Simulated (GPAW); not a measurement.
## STM contrast on stanene monolayer

Wanted: filled- and empty-state images of stanene monolayer, with its work function.

Main program and level: GPAW 26.7.0; GPAW, PAW setups; layer in a repeated cell with vacuum, relaxation of atoms and in-plane cell, in the first sound run; inputs show where later runs differ.

**1. Starting point**

The cell holds 2 atoms: 2 Sn. Its edges and angles: a = 4.670 Å, b = 4.670 Å, c = 18.850 Å, α = 90.0°, β = 90.0°, γ = 120.0°. Vacuum lies along c.

**2. Relaxation**

Forces are removed first; all later runs use this geometry.

Input file run.py:

```python
import json
import numpy as np
from ase import Atoms
from ase.filters import FrechetCellFilter
from ase.optimize import BFGS
from gpaw import GPAW, PW

slab = Atoms(
    ['Sn', 'Sn'],
    positions=[
        [2.33500, 1.34811, 9.00000],
        [-0.00000, 2.69623, 9.85000]],
    cell=[[4.67, 0.0, 0.0], [-2.335, 4.04434, 0.0], [0.0, 0.0, 18.85]],
    pbc=[True, True, True])

slab.calc = GPAW(mode=PW(600), xc='PBE', kpts={'size': (9, 9, 1), 'gamma': True},
                 occupations={'name': 'fermi-dirac', 'width': 0.05}, nbands='200%',
                 convergence={'density': 1e-05}, maxiter=200,
                 symmetry={'tolerance': 1e-3}, txt='slab.txt')
result = {}
# The in-plane cell is free; stress needs a cell that repeats along all three vectors
path = []
opt = BFGS(FrechetCellFilter(slab, mask=[1, 1, 0, 0, 0, 1]), maxstep=0.2)
opt.attach(lambda: path.append((slab.get_potential_energy(), slab.positions.tolist(), slab.get_forces().tolist())))
result['relaxed'] = bool(opt.run(fmax=0.02, steps=45))
result['path'] = path
result['cell'] = slab.cell.tolist()
print('in-plane lattice', slab.cell.cellpar().round(4)[[0, 1, 5]])
energy = slab.get_potential_energy()
fermi = slab.calc.get_fermi_level()
v = slab.calc.get_electrostatic_potential().mean((0, 1)) - fermi
n = slab.calc.get_pseudo_density().mean((0, 1))
L = slab.cell[2, 2]
z = np.arange(len(v)) * L / len(v)
low, high = slab.positions[:, 2].min(), slab.positions[:, 2].max()
below, above = np.interp([low - 6.8, high + 6.8], z, v)
slopes = [np.interp(x, z, np.gradient(v, z)) for x in (low - 6.8, high + 6.8)]
eps = np.array([[slab.calc.get_eigenvalues(k, s) for k in range(len(slab.calc.get_ibz_k_points()))]
                for s in range(slab.calc.get_number_of_spins())]) - fermi
top, bottom = eps[eps < 0].max(), eps[eps > 0].min()
dipole = slab.get_dipole_moment()[2]
print(f'energy {energy:.4f} eV, Fermi level {fermi:.4f} eV, dipole {dipole:.5f} e A')
print(f'potential 6.8 A off the faces, from the Fermi level: lower {below:.4f} eV, upper {above:.4f} eV')
print(f'slope of the potential there: lower {slopes[0]:.5f}, upper {slopes[1]:.5f} eV/A')
print(f'nearest levels on the mesh: {top:.4f} and {bottom:.4f} eV')
print('magnetic moment', round(slab.get_magnetic_moment(), 3))
result.update(energy=energy, fermi=fermi, dipole=dipole, below=below, above=above, slopes=slopes, edges=[top, bottom],
              z=z.tolist(), v=v.tolist(), n=n.tolist(), positions=slab.positions.tolist(),
              forces=slab.get_forces(apply_constraint=False).tolist(), moments=slab.get_magnetic_moments().tolist())
json.dump(result, open('result.json', 'w'))
```

Launch:

```sh
> OMP_NUM_THREADS=1 OPENBLAS_NUM_THREADS=1 python run.py
```

What it wrote:

```text
Step          Energy          fmax
BFGS:    0       -7.240271        0.030216
BFGS:    1       -7.240297        0.023972
BFGS:    2       -7.240335        0.001472
in-plane lattice [  4.665   4.665 120.   ]
energy -7.2385 eV, Fermi level -2.5464 eV, dipole 0.00000 e A
potential 6.8 A off the faces, from the Fermi level: lower 4.2732 eV, upper 4.2732 eV
slope of the potential there: lower -0.00000, upper 0.00000 eV/A
nearest levels on the mesh: -0.0003 and 0.2524 eV
magnetic moment 0.0
```

Wall time 82 s (1 thread of INTEL XEON PLATINUM 8581C at 2.30GHz (Emerald Rapids), shared host); peak memory 0.44 GiB.

This step gave:

```
dipole along the normal                    : 1.67e-6 e·Å
levels nearest the Fermi level on the mesh : -3.00e-4, 0.2524 eV from the Fermi level
```

Electrostatic potential energy of an electron (without an applied field's), less the Fermi level, planar mean against z:

z (Å), electrostatic potential energy of an electron (without an applied field's), less the Fermi level, planar mean (eV) and a bar from the least value:
```
      0.0        4.3 ##############################
      0.5        4.3 ##############################
      1.0        4.3 ##############################
      1.5        4.3 ##############################
      2.0        4.3 ##############################
      2.5        4.3 ##############################
      3.0        4.3 ##############################
      3.5        4.3 ##############################
      4.0        4.3 ##############################
      4.5        4.3 ##############################
      5.0        4.3 ##############################
      5.5        4.3 ##############################
      6.0        4.3 ##############################
      6.5        4.2 ##############################
      7.0        4.1 ##############################
      7.5        3.5 #############################
      8.0        1.8 #########################
      8.5       -3.7 ###############
      9.0      -11.2 #
      9.5      -11.9 
     10.0       -9.6 ####
     10.5       -1.4 ###################
     11.0        2.6 ###########################
     11.5        3.8 #############################
     12.0        4.1 ##############################
     12.5        4.2 ##############################
     13.0        4.3 ##############################
     13.5        4.3 ##############################
     14.0        4.3 ##############################
     14.5        4.3 ##############################
     15.0        4.3 ##############################
     15.5        4.3 ##############################
     16.0        4.3 ##############################
     16.5        4.3 ##############################
     17.0        4.3 ##############################
     17.5        4.3 ##############################
     18.0        4.3 ##############################
     18.5        4.3 ##############################
```

The pseudo valence density, planar mean by z:

```tsv
z (Å)	pseudo valence density, planar mean (e/Å³)
0.00	0
0.52	0
1.05	0
1.57	0
2.09	0
2.44	0
2.97	0
3.49	9.6e-7
4.01	3.6e-6
4.54	1.4e-5
5.06	5.5e-5
5.59	2.1e-4
6.11	7.8e-4
6.63	0.00288
6.98	0.00686
7.51	0.0245
8.03	0.0858
8.55	0.345
9.08	0.861
9.60	0.751
10.12	0.572
10.65	0.132
11.17	0.0371
11.69	0.0105
12.04	0.00445
12.57	0.00121
13.09	3.2e-4
13.61	8.6e-5
14.14	2.2e-5
14.66	5.8e-6
15.18	1.4e-6
15.71	0
16.23	0
16.58	0
17.10	0
17.63	0
18.15	0
18.68	0
```

The atoms hardly moved: the energy changed by under 0.1 meV. The largest force left on a free atom is 4.8e-4 eV/Å.

(Continued in part 2 of 2.)

[Logs are printed without paths, hosts, clocks, repeated set-up lines and the standing remarks that a program may print on its own settings, such as how far it seeks lower states.]

[Hosts, paths, dates, database ids (printed as entryN), source tags and the programs' standing remarks are cut or masked in the printed files.]
